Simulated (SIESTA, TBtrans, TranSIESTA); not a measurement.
# Transport through 3 Al atoms in a Si chain, part 2 of 4

Aim: the current through 3 Al atoms in a Si chain as the bias grows, with the potential solved under bias. The current runs along the third cell vector; the first and last atoms are layers of the leads.

SIESTA 5.4.2, TranSIESTA 5.4.2 and TBtrans 5.4.2; PBE, numerical atomic orbitals (DZP), PseudoDojo norm-conserving files converted to PSML; Green functions with half-infinite leads (the session's first sound run).

So far. Step 2 (The electrode): SIESTA lists orbital radii in bohr. The longest on the lead's atoms, 6.84 bohr, is 3.62 Å, so two such orbitals overlap up to 7.24 Å; the nearest atoms of layers two apart are 11.00 Å apart. The projectors of the pseudopotentials let the Hamiltonian reach a little farther than the overlap. Step 3 (Self-consistent junction, 0 V): The open region is not held to a fixed charge; it ends 0.0038 electron over neutrality, which is small.

**4. Transmission at zero bias**

This step: PBE, numerical atomic orbitals (DZP), PseudoDojo norm-conserving files converted to PSML; open system by non-equilibrium Green functions (TBtrans 5.4.2).

With the Hamiltonian fixed, the transmission follows on an energy grid along the real axis; no further self-consistency is needed.

Contents of TBT.fdf:

```
TS.Voltage 0 eV
%block TBT.k
  1 0 0 0.0
  0 1 0 0.0
  0 0 1 0.0
%endblock TBT.k
%block TBT.Contour.line
  from -2.0125 eV to 2.0125 eV
  delta 0.025 eV
  method mid-rule
%endblock TBT.Contour.line
TBT.T.Bulk true
TBT.DOS.Gf true
TBT.T.Eig 3
TBT.Elecs.Eta 0.0001 eV
TBT.DOS.A true
TBT.Current.Orb true
%include DEV.fdf
```

On the command line:

```
$ OMP_NUM_THREADS=1 mpirun -n 2 tbtrans TBT.fdf > main.tbt0.out
```

The log of the run:

```text
[set-up: chosen lines alone; mixer, timer, moment and ruler lines and repeats of a warning are left out throughout]
                           *  WELCOME TO TBtrans  *
reinit: Reading from file TBT.fdf
reinit: System Label: DEV
tbt: Number of transport k-points = 1
tbt: Electronic temperature (reference)             =  300.0000 K
tbt: No applied bias
tbt:           >> Electrodes <<
tbt: >> Left
tbt:   Chemical shift                               =    0.000000 eV
tbt:   Electronic temperature                       =  300.000000 K
tbt:   Electrode self-energy imaginary Eta          =  0.1000E-03 eV
tbt: >> Right
tbt:   Chemical shift                               =    0.000000 eV
tbt:   Electronic temperature                       =  300.000000 K
tbt:   Electrode self-energy imaginary Eta          =  0.1000E-03 eV
ts:              >> TBtrans contour <<
 Left principal cell is perfect!
 Right principal cell is perfect!
Region (7): [A]-device
  [ 5 -- 11 ]
  [ 1 -- 4 ]
  [ 5 -- 8 ]
  [ 12 -- 15 ]
  [ 8 -- 11 ]
Region (3): [TRI] device region
tbt: [memory] sum of electrode and sparse: 837.496 kB
tbt: Estimated file size of DEV.TBT.nc: 3.984 MB
[...]
Currents (ensure entire Fermi function window):
Left -> Right, V [V] / I [A]:  0.00000     V /  0.00000     A
Left -> Right, V [V] / P [W]:  0.00000     V /  0.00000     W
```

It took 2.4 s on 2 MPI ranks of Intel Xeon Platinum 8559C (Emerald Rapids), shared host; peak memory 0.18 GiB.

Numbers from this step:

```yaml
transmission_at_the_fermi_level: 2.290
open_channels_of_the_lead: 2.999
conductance: 2.273 G₀
thermopower: -7.744 μV/K
```

One spin; set to 0 where a lead has no channel. Table of transmission by energy, zero at the Fermi level:

```
energy (eV)  transmission
     -2.000             0
     -1.900             0
     -1.800             0
     -1.700             0
     -1.600             0
     -1.500             0
     -1.400             0
     -1.300       0.00267
     -1.200       0.00833
     -1.100        0.0142
     -1.000        0.0231
     -0.900        0.0558
     -0.800         0.115
     -0.700         0.193
     -0.600         0.306
     -0.500         0.474
     -0.400         0.727
     -0.300          1.09
     -0.200          1.54
     -0.100          1.97
      0.000          2.29
      0.100          2.45
      0.200          2.51
      0.300          2.51
      0.400          2.50
      0.500          2.48
      0.600          2.48
      0.700          2.48
      0.800          2.50
      0.900          2.52
      1.000          2.54
      1.100          2.57
      1.200          2.61
      1.300          2.64
      1.400          2.68
      1.500          2.73
      1.600          2.77
      1.700          2.81
      1.800          2.86
      1.900          2.89
      2.000          2.93
```

Mulliken DOS an atom, one spin over height of the atomic layer and energy from the Fermi level.

log10 of the mean of each cell in states/eV. Values, 12 rows by 7 columns:
```
-0.5 -0.6 -0.4 -0.5 -0.4 -0.6 -0.5
-0.5 -0.6 -0.4 -0.5 -0.4 -0.6 -0.5
-0.5 -0.6 -0.4 -0.4 -0.4 -0.6 -0.5
-0.5 -0.5 -0.4 -0.3 -0.4 -0.5 -0.5
-0.5 -0.4 -0.3 -0.2 -0.3 -0.4 -0.5
-0.5 -0.4 -0.2  0.0 -0.2 -0.4 -0.5
-0.5 -0.4 -0.1  0.0 -0.1 -0.4 -0.5
-0.6 -0.2 -0.2 -0.4 -0.2 -0.2 -0.6
-0.2 -0.1 -0.5 -0.8 -0.5 -0.1 -0.2
 0.1 -0.1 -0.7 -1.3 -0.7 -0.1  0.1
-3.7 -4.1 -4.7 -5.2 -4.7 -4.1 -3.7
-4.4 -5.1 -5.3 -5.4 -5.3 -5.1 -4.4
```
Columns: height of the atomic layer (Å) from 9.9 to 23.6; rows upwards: energy from the Fermi level (eV) from -2 to 2.

One spin. Open channels of the lead against energy, zero at the Fermi level:

```
energy (eV)  open channels of the lead
     -1.400                     1.0e-7
     -1.200                       2.00
     -1.000                       2.00
     -0.800                       3.00
     -0.600                       3.00
     -0.400                       3.00
     -0.200                       3.00
      0.000                       3.00
      0.200                       3.00
      0.400                       3.00
      0.600                       3.00
      0.800                       3.00
      1.000                       3.00
      1.200                       3.00
      1.400                       3.00
      1.600                       3.00
      1.800                       3.00
      2.000                       3.00
```

One spin; device region. Density of states, device against energy, zero at the Fermi level; read off at these points:

```
energy (eV)  density of states, device (states/eV)
      -1.50                                 2.8e-4
      -1.40                                 8.1e-4
      -1.30                                   4.16
      -1.23                                   5.22
      -1.20                                   5.21
      -1.10                                   4.80
      -1.00                                   4.29
      -0.90                                   3.99
      -0.80                                   3.73
      -0.70                                   3.52
      -0.60                                   3.39
      -0.50                                   3.38
      -0.40                                   3.48
      -0.30                                   3.68
      -0.20                                   3.90
      -0.10                                   4.01
       0.00                                   3.94
       0.10                                   3.72
       0.20                                   3.45
       0.30                                   3.21
       0.40                                   3.01
       0.50                                   2.85
       0.60                                   2.74
       0.70                                   2.65
       0.80                                   2.58
       0.90                                   2.53
       1.00                                   2.49
       1.10                                   2.45
       1.20                                   2.41
       1.30                                   2.38
       1.40                                   2.35
       1.50                                   2.31
       1.60                                   2.28
       1.70                                   2.25
       1.80                                   2.22
       1.90                                   2.19
       2.00                                   2.16
```

The eigenchannel transmission by energy, zero at the Fermi level:

```csv
energy (eV),channel 1,channel 2,channel 3
-1.400,2.2e-10,1.6e-11,1.6e-11
-1.200,0.00416,0.00416,5.5e-10
-1.000,0.0115,0.0115,7.6e-9
-0.800,0.0518,0.0314,0.0314
-0.600,0.125,0.0905,0.0905
-0.400,0.260,0.260,0.207
-0.200,0.617,0.617,0.301
0.000,0.942,0.942,0.407
0.200,0.994,0.994,0.521
0.400,0.929,0.929,0.638
0.600,0.865,0.865,0.750
0.800,0.845,0.826,0.826
1.000,0.918,0.812,0.812
1.200,0.966,0.820,0.820
1.400,0.991,0.846,0.846
1.600,1.000,0.885,0.885
1.800,0.997,0.929,0.929
2.000,0.990,0.968,0.968
```

The conductance is 2.27 G0. The largest eigenchannels at the Fermi level pass 0.94, 0.94 and 0.41. By hand: With G0 = 2e²/h = 77.48 µS, G = 2.27 × 77.48 µS = 176 µS, a resistance of 5.68 kΩ. Mott's formula S = −(π²k²T/3e) d ln T/dE has the factor 7.33 µV/K × eV at 300 K; T(−0.05 eV) = 2.151 and T(+0.05 eV) = 2.390 give a slope of 1.05 per eV and S ≈ -7.70 µV/K, against -7.74 from the full integral. The shot noise follows from the channels: F = ΣT(1 − T)/ΣT = 0.351 / 2.29 = 0.15.

**5. Self-consistent junction under bias, bias 0.2 V**

This step: PBE, numerical atomic orbitals (DZP), PseudoDojo norm-conserving files converted to PSML; open system by non-equilibrium Green functions (TranSIESTA 5.4.2).

The lower lead's level is set to +0.1 eV and the upper one's to -0.1 eV. The run starts from the density of the voltage before, since a large jump in bias often fails to converge.

Contents of DEV.fdf:

```
SystemLabel DEV
NumberOfAtoms 15
NumberOfSpecies 2
%block ChemicalSpeciesLabel
  1 14 Si
  2 13 Al
%endblock ChemicalSpeciesLabel
LatticeConstant 1.0 Ang
%block LatticeVectors
  9.000000 0.000000 0.000000
  0.000000 9.000000 0.000000
  0.000000 0.000000 33.547800
%endblock LatticeVectors
AtomicCoordinatesFormat Ang
%block AtomicCoordinatesAndAtomicSpecies
  4.500000 4.500000 1.100000 1
  4.500000 4.500000 3.300000 1
  4.500000 4.500000 5.500000 1
  4.500000 4.500000 7.700000 1
  4.500000 4.500000 9.900000 1
  4.500000 4.500000 12.100000 1
  4.500000 4.500000 14.373900 2
  4.500000 4.500000 16.773900 2
  4.500000 4.500000 19.173900 2
  4.500000 4.500000 21.447800 1
  4.500000 4.500000 23.647800 1
  4.500000 4.500000 25.847800 1
  4.500000 4.500000 28.047800 1
  4.500000 4.500000 30.247800 1
  4.500000 4.500000 32.447800 1
%endblock AtomicCoordinatesAndAtomicSpecies
XC.Functional GGA
XC.Authors PBE
PAO.BasisSize DZP
PAO.EnergyShift 0.01 Ry
PAO.SplitNorm 0.15
Mesh.Cutoff 250 Ry
ElectronicTemperature 300 K
Spin non-polarized
MaxSCFIterations 120
SCF.MustConverge true
SCF.DM.Tolerance 0.002
SCF.H.Tolerance 0.03 eV
TS.SCF.DM.Tolerance 0.0001
TS.SCF.H.Tolerance 3.675e-04 Ry
SCF.Mixer.Method Pulay
SCF.Mixer.Weight 0.1
SCF.Mixer.History 4
WriteMullikenPop 1
%block kgrid.MonkhorstPack
  1 0 0 0.0
  0 1 0 0.0
  0 0 5 0.0
%endblock kgrid.MonkhorstPack
%block TS.Elecs
  Left
  Right
%endblock TS.Elecs
%block TS.Elec.Left
  HS ELEC.TSHS
  chemical-potential Left
  semi-inf-direction -A3
  electrode-position 1
  bulk true
  Eta 0.0001 eV
  Out-of-core true
  tbt.Out-of-core false
%endblock TS.Elec.Left
%block TS.Elec.Right
  HS ELEC.TSHS
  chemical-potential Right
  semi-inf-direction +A3
  electrode-position end -1
  bulk true
  Eta 0.0001 eV
  Out-of-core true
  tbt.Out-of-core false
%endblock TS.Elec.Right
%block TS.ChemPots
  Left
  Right
%endblock TS.ChemPots
%block TS.ChemPot.Left
  mu V/2
  contour.eq
    begin
      C-Left
      T-Left
    end
%endblock TS.ChemPot.Left
%block TS.Contour.C-Left
  part circle
  from -30.0 eV + V/2 to -10 kT + V/2
  points 25
  method g-legendre
%endblock TS.Contour.C-Left
%block TS.Contour.T-Left
  part tail
  from prev to inf
  points 10
  method g-fermi
%endblock TS.Contour.T-Left
%block TS.ChemPot.Right
  mu -V/2
  contour.eq
    begin
      C-Right
      T-Right
    end
%endblock TS.ChemPot.Right
%block TS.Contour.C-Right
  part circle
  from -30.0 eV - V/2 to -10 kT - V/2
  points 25
  method g-legendre
%endblock TS.Contour.C-Right
%block TS.Contour.T-Right
  part tail
  from prev to inf
  points 10
  method g-fermi
%endblock TS.Contour.T-Right
TS.Elecs.Neglect.Principal true
TS.Contours.Eq.Pole 2.5 eV
%block TS.Contours.nEq
  neq
%endblock TS.Contours.nEq
%block TS.Contour.nEq.neq
  part line
  from -|V|/2 - 5 kT to |V|/2 + 5 kT
  delta 0.02 eV
  method mid-rule
%endblock TS.Contour.nEq.neq
SaveElectrostaticPotential true
DM.UseSaveDM true
SolutionMethod transiesta
TS.Voltage 0.2 eV
TS.SCF.dQ.Converge false
TS.Contours.nEq.Eta 0.005 eV
```

On the command line:

```
$ OMP_NUM_THREADS=1 mpirun -n 2 siesta DEV.fdf > main.scf0.2.out
```

The log of the run:

```text
[set-up: chosen lines alone; mixer, timer, moment and ruler lines and repeats of a warning are left out throughout]
                           *  WELCOME TO SIESTA  *
reinit: Reading from file DEV.fdf
reinit: System Label: DEV
# WARNING: This information might be incomplete!
siesta: System type = chain
initatomlists: Number of atoms, orbitals, and projectors:     15   195   270
redata: Spin configuration                          = none
redata: Mesh Cutoff                                 =   250.0000 Ry
redata: Max. number of SCF Iter                     =      120
Total number of electrons:    57.000000
siesta: k-grid: Number of k-points = 3
ts: Voltage                                         =    0.2000 Volts
ts: Electronic temperature                          =  300.000000 K
ts: Solution method                                 =    BTD
ts:           >> Electrodes <<
ts: >> Left
ts:   Semi-infinite direction for electrode         = negative wrt. E3
ts:   Chemical shift                                =    0.100000 eV
ts:   Electronic temperature                        =  300.000000 K
ts:   Bulk H, S in electrode region                 =    T
ts: >> Right
ts:   Semi-infinite direction for electrode         = positive wrt. E3
ts:   Chemical shift                                =   -0.100000 eV
ts:   Electronic temperature                        =  300.000000 K
ts:   Bulk H, S in electrode region                 =    T
ts:            >> Residual contour <<
ts:    Number of poles                              =   16
ts:    Number of poles                              =   16
ts:          >> Equilibrium contour <<
ts:         >> non-Equilibrium contour <<
 Left principal cell is perfect!
 Right principal cell is perfect!
Attempting to read DM, EDM from TSDE file... Succeeded...
                     *  WELCOME TO TRANSIESTA  *
InitMesh: MESH = 90 x 90 x 320 = 2592000
InitMesh: Mesh cutoff (required, used) =   250.000   251.463 Ry
[...]
transiesta: Charge distribution, target =     57.00000
Total charge                  [Q]  :     57.00380
Device                        [D]  :     23.64610
Left                          [E1] :    14.65164
Left                 / device [C1] :     1.35013
Right                         [E2] :    14.65163
Right                / device [C2] :     1.35013
Other                         [O]  :      1.35418
Excess charge                [dQ]  :  3.80177E-03
ts-q:         D        E1        C1        E2        C2         dQ
ts-q:    23.636    14.652     1.364    14.652     1.325 -0.173E-01
[...]
iscf     Eharris(eV)        E_KS(eV)     FreeEng(eV)     dDmax    Ef(eV) dHmax(eV)
ts-scf:    1    -1969.236989    -1969.496650    -1969.496650  0.041282 -4.755412  0.702875
ts-q:    23.698    14.652     1.327    14.652     1.378  0.600E-01
ts-scf:    2    -1970.233083    -1969.949325    -1969.949325  0.057245 -4.755412  1.289845
ts-q:    23.635    14.652     1.344    14.652     1.352 -0.115E-01
ts-scf:    3    -1969.160516    -1969.610074    -1969.610074  0.027609 -4.755412  0.142722
ts-q:    23.680    14.652     1.345    14.652     1.354  0.366E-01
ts-scf:    4    -1970.122252    -1969.864591    -1969.864591  0.002479 -4.755412  0.235806
ts-q:    23.648    14.652     1.343    14.652     1.354  0.220E-02
ts-scf:    5    -1969.475974    -1969.674847    -1969.674847  0.003413 -4.755412  0.019433
ts-q:    23.648    14.652     1.342    14.652     1.356  0.310E-02
ts-scf:    6    -1969.705390    -1969.690039    -1969.690039  0.001759 -4.755412  0.012036
ts-q:    23.649    14.652     1.341    14.652     1.356  0.373E-02
ts-scf:    7    -1969.685602    -1969.687732    -1969.687732  0.000659 -4.755412  0.009287
ts-q:    23.649    14.652     1.341    14.652     1.356  0.365E-02
ts-scf:    8    -1969.683351    -1969.685589    -1969.685589  0.000214 -4.755412  0.009239
ts-q:    23.648    14.652     1.341    14.652     1.356  0.290E-02
ts-scf:    9    -1969.677904    -1969.681816    -1969.681816  0.000185 -4.755412  0.003825
ts-q:    23.649    14.652     1.341    14.652     1.356  0.335E-02
ts-scf:   10    -1969.688395    -1969.685055    -1969.685055  0.000156 -4.755412  0.004330
ts-q:    23.649    14.652     1.341    14.652     1.356  0.337E-02
ts-scf:   11    -1969.682646    -1969.683847    -1969.683847  0.000180 -4.755412  0.003396
ts-q:    23.649    14.652     1.341    14.652     1.356  0.309E-02
ts-scf:   12    -1969.680886    -1969.682401    -1969.682401  0.000059 -4.755412  0.002750
SCF Convergence by DM+H criterion
max |DM_out - DM_in|         :     0.0000593614
max |H_out - H_in|      (eV) :     0.0027501868
     Q(TS) - Q(dev)          :     0.0030886484
SCF cycle converged after 12 iterations
[...]
siesta: E_KS(eV) =            -1535.8365
[...]
Max    0.715110    constrained
[...]
Max    0.715110    constrained
[...]
transiesta: Charge distribution, target =     57.00000
Total charge                  [Q]  :     57.00309
Device                        [D]  :     23.64862
Left                          [E1] :    14.65164
Left                 / device [C1] :     1.34117
Right                         [E2] :    14.65163
Right                / device [C2] :     1.35586
Other                         [O]  :      1.35418
Excess charge                [dQ]  :  3.08865E-03
[...]
siesta: Final energy (eV):
siesta:  Band Struct. =    -491.673397
siesta:       Kinetic =     528.626124
siesta:       Hartree =    1109.978391
siesta:         Edftu =       0.000000
siesta:       Eso     =       0.000000
siesta:    Ext. field =       0.000000
siesta:         Exch. =    -495.143224
siesta:         Corr. =     -63.050889
siesta:     Bulk bias =       0.000000
siesta:   Exch.-corr. =    -558.194112
siesta:  Ion-electron =   -2671.782811
siesta:       Ion-ion =      55.535895
siesta:       Ekinion =       0.000000
siesta: D3 dispersion =       0.000000
siesta:         Total =   -1535.836514
ts:         E-dN  =       0.054086
ts:     Band Stru =    -227.149309
ts:       Kinetic =     224.501760
ts:      Ion-elec =   -2801.504335
ts:         Total =   -1969.682401
siesta:         Fermi =      -4.755412
siesta: Atomic forces (eV/Ang):
siesta:      1    0.000000   -0.000000    0.053346
siesta:      2   -0.000000   -0.000000   -0.066273
siesta:      3   -0.000000   -0.000000    0.269424
siesta:      4   -0.000000    0.000000    0.217600
siesta:      5   -0.000000    0.000000    0.482218
siesta:      6    0.000000    0.000000   -0.631628
siesta:      7    0.000000   -0.000000   -0.314711
siesta:      8    0.000000    0.000000   -0.023458
siesta:      9   -0.000000   -0.000000    0.377256
siesta:     10    0.000000    0.000000    0.715110
siesta:     11   -0.000000   -0.000000   -0.675108
siesta:     12    0.000000   -0.000000    0.064422
siesta:     13    0.000000   -0.000000   -0.286469
siesta:     14    0.000000   -0.000000    0.082882
siesta:     15   -0.000000   -0.000000   -0.300029
siesta: ----------------------------------------
siesta:    Tot    0.000000   -0.000000   -0.035418
[...]
WARNING: BASIS_ENTHALPY and BASIS_HARRIS_ENTHALPY files are deprecated. They will be removed in future releases.
[...]
Mulliken Atomic Populations:
Atom #   charge [q] valence [e]  Species
     1    -0.000955    4.000955  Si
     2    -0.003030    4.003030  Si
     3     0.001204    3.998796  Si
     4     0.003468    3.996532  Si
     5     0.012549    3.987451  Si
     6     0.228968    3.771032  Si
     7    -0.229159    3.229159  Al
     8    -0.031022    3.031022  Al
     9    -0.225519    3.225519  Al
    10     0.224412    3.775588  Si
    11     0.022642    3.977358  Si
    12    -0.004004    4.004004  Si
    13     0.001339    3.998661  Si
    14    -0.003026    4.003026  Si
    15    -0.000955    4.000955  Si
--------------------
 Total    -0.003089
[...]
dhscf: Vacuum level (max, mean) =    0.062664   -0.187076 eV
[...]
Job completed
Job completed
```

It took 35 s on 2 MPI ranks; peak memory 0.76 GiB.

This step gave:

* excess charge of the open region: 0.00309 e

Electrostatic, mean over the points within 1.5 Å of the atoms' projections. The potential energy less that at 0 V, bias 0.2 V by z:

| z (Å) | potential energy less that at 0 V, bias 0.2 V (eV) |
| --- | --- |
| 0 | 0.100 |
| 1 | 0.0958 |
| 2 | 0.0918 |
| 3 | 0.0878 |
| 4 | 0.0844 |
| 5 | 0.0821 |
| 6 | 0.0830 |
| 7 | 0.0923 |
| 8 | 0.0991 |
| 9 | 0.0626 |
| 10 | 0.0342 |
| 11 | 0.0184 |
| 12 | 0.0147 |
| 13 | 0.00779 |
| 14 | 0.0259 |
| 15 | 0.0113 |
| 16 | 0.0186 |
| 17 | -0.0101 |
| 18 | -0.0239 |
| 19 | -0.0337 |
| 20 | -0.0353 |
| 21 | -0.00680 |
| 22 | -0.0130 |
| 23 | -0.0140 |
| 24 | -0.0547 |
| 25 | -0.0878 |
| 26 | -0.101 |
| 27 | -0.0884 |
| 28 | -0.0839 |
| 29 | -0.0845 |
| 30 | -0.0870 |
| 31 | -0.0905 |
| 32 | -0.0943 |
| 33 | -0.0984 |

The open region is not held to a fixed charge; it ends 0.0031 electron over neutrality, which is small. Over a third of the bias falls in the electrode layers or within 2 Å of them; a longer scattering region was not tried.

(Continued in part 3 of 4.)

[Logs are printed without paths, hosts, clocks, repeated set-up lines and the standing remarks that a program may print on its own settings, such as how far it seeks lower states.]

[Hosts, paths, dates, database ids (printed as entryN), source tags and the programs' standing remarks are cut or masked in the printed files.]

[The hand estimate by Mott's formula is printed only where it lies within 25 % of the full integral.]
